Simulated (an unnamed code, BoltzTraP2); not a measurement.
Below: the electronic bands of NaCuCl2 (invented, alpha-NaFeO2 type), space group R-3m.

Level of theory: DFT PBEsol, scalar-relativistic, plane waves, PAW, in the unnamed code. Settings: cutoff 420 eV, 9×9×9 k-mesh, Gaussian occupations, smearing width 0.01 eV, band mesh 18×18×18. Semilocal functionals usually give gaps that are too small, and light masses that are too light along with them. The structure was built on a prototype and is not known to exist; its stability against other structures was not tested.

Electronic bands along the path, in eV, zero at the Fermi level of the run; v1 is the highest filled band, c1 the lowest empty one:

```csv
point,v4,v3,v2,v1,c1,c2,c3,c4
Γ,-1.73,-1.57,-0.79,-0.79,0.74,2.90,6.07,6.07
halfway,-1.73,-1.58,-0.77,-0.77,1.39,2.94,5.65,6.17
T,-1.73,-1.59,-0.74,-0.74,2.25,2.78,5.08,6.28
halfway,-1.60,-1.46,-1.06,-0.89,3.10,3.82,5.63,5.70
H2,-1.48,-1.48,-0.96,-0.92,3.21,4.60,5.17,5.72
jump to H0,-1.48,-1.48,-0.96,-0.92,3.21,4.60,5.17,5.72
halfway,-1.50,-1.50,-0.97,-0.90,3.22,5.17,5.36,5.63
L,-1.52,-1.51,-0.90,-0.83,2.76,4.18,5.44,5.51
halfway,-1.54,-1.46,-1.02,-0.87,2.55,3.86,4.88,6.54
Γ,-1.73,-1.57,-0.79,-0.79,0.74,2.90,6.07,6.07
halfway,-1.54,-1.48,-1.02,-0.88,2.95,4.01,4.85,6.67
S0,-1.48,-1.48,-0.96,-0.92,3.22,4.91,5.04,5.65
jump to S2,-1.48,-1.48,-0.96,-0.92,3.22,4.91,5.04,5.65
halfway,-1.51,-1.51,-0.89,-0.83,2.54,3.80,4.93,5.79
F,-1.51,-1.51,-0.78,-0.78,2.05,3.15,4.72,6.57
halfway,-1.55,-1.48,-0.93,-0.85,2.53,3.32,5.09,6.69
Γ,-1.73,-1.57,-0.79,-0.79,0.74,2.90,6.07,6.07
```

Read off the main features.

The 42 valence electrons fill 21 bands exactly, which allows a gap. On this path the gap is indirect, 1.49 eV, with the valence top at T and the conduction bottom at Γ. The least direct gap is 1.53 eV.

Measured cost of this study's runs, whether or not they are used above (NaCuCl2, 4 atoms), all on 2 threads of AMD EPYC 9R45 (Zen 5), shared host:

| program | run | level | k-mesh | cutoff | dense mesh | runs | wall time |
| --- | --- | --- | --- | --- | --- | --- | --- |
| unnamed code | SCF | PBEsol | 6×6×6 to 9×9×9 | 420 eV | – | 3 | 0.64 to 4.3 s each |
| unnamed code | cell relaxation | PBEsol | 6×6×6 to 9×9×9 | 420 eV | – | 3 | 2.9 to 5.3 s each |
| unnamed code | SCF (altered settings) | PBEsol | 9×9×9 | 160 eV to 420 eV | – | 4 | 0.75 to 1.6 s each |
| unnamed code | SCF, dense-mesh levels and bands, from a saved state | PBEsol | 9×9×9 | 420 eV | 18×18×18 | 1 | 6.4 s |
| unnamed code | SCF and states at listed k-points, from a saved state | PBEsol | 9×9×9 | 420 eV | – | 1 | 2.5 s |
| BoltzTraP2 | BoltzTraP2 interpolation and integration | PBEsol | – | – | 18×18×18 | 1 | 3.3 s |
| unnamed code | relaxation of atoms and states at listed k-points | PBEsol | 9×9×9 | 420 eV | – | 6 | 3.1 to 13 s each |
| unnamed code | SCF | PBEsol+U | 9×9×9 | 420 eV | – | 1 | 2.3 s |
| unnamed code | DFPT phonons | PBEsol | 9×9×9 | 420 eV | – | 1 | 2 min |
| unnamed code | SCF | LDA | 9×9×9 | 420 eV | – | 1 | 1.6 s |
| unnamed code | SCF, dense-mesh levels and bands, from a saved state | LDA | 9×9×9 | 420 eV | 18×18×18 | 1 | 6.5 s |
| unnamed code | SCF and states at listed k-points, from a saved state | LDA | 9×9×9 | 420 eV | – | 1 | 2.5 s |
| BoltzTraP2 | BoltzTraP2 interpolation and integration | LDA | – | – | 18×18×18 | 1 | 4.8 s |
| unnamed code | SCF, dense-mesh levels and bands, from a saved state (altered settings) | PBEsol | 9×9×9 | 160 eV to 420 eV | 6×6×6 to 18×18×18 | 3 | 1.7 to 3 s each |
| BoltzTraP2 | BoltzTraP2 interpolation and integration (altered settings) | PBEsol | – | – | 6×6×6 to 18×18×18 | 3 | 1.7 to 3.4 s each |
| unnamed code | SCF and states at listed k-points, from a saved state (altered settings) | PBEsol | 9×9×9 | 160 eV | – | 3 | 0.56 to 1.1 s each |

[Launcher and loader lines and one remark on files are left out of these logs.]

[Logs are printed without paths, hosts, clocks, repeated set-up lines and the standing remarks that a program may print on its own settings, such as how far it seeks lower states.]

[Hosts, paths, dates, database ids (printed as entryN), source tags and the programs' standing remarks are cut or masked in the printed files.]
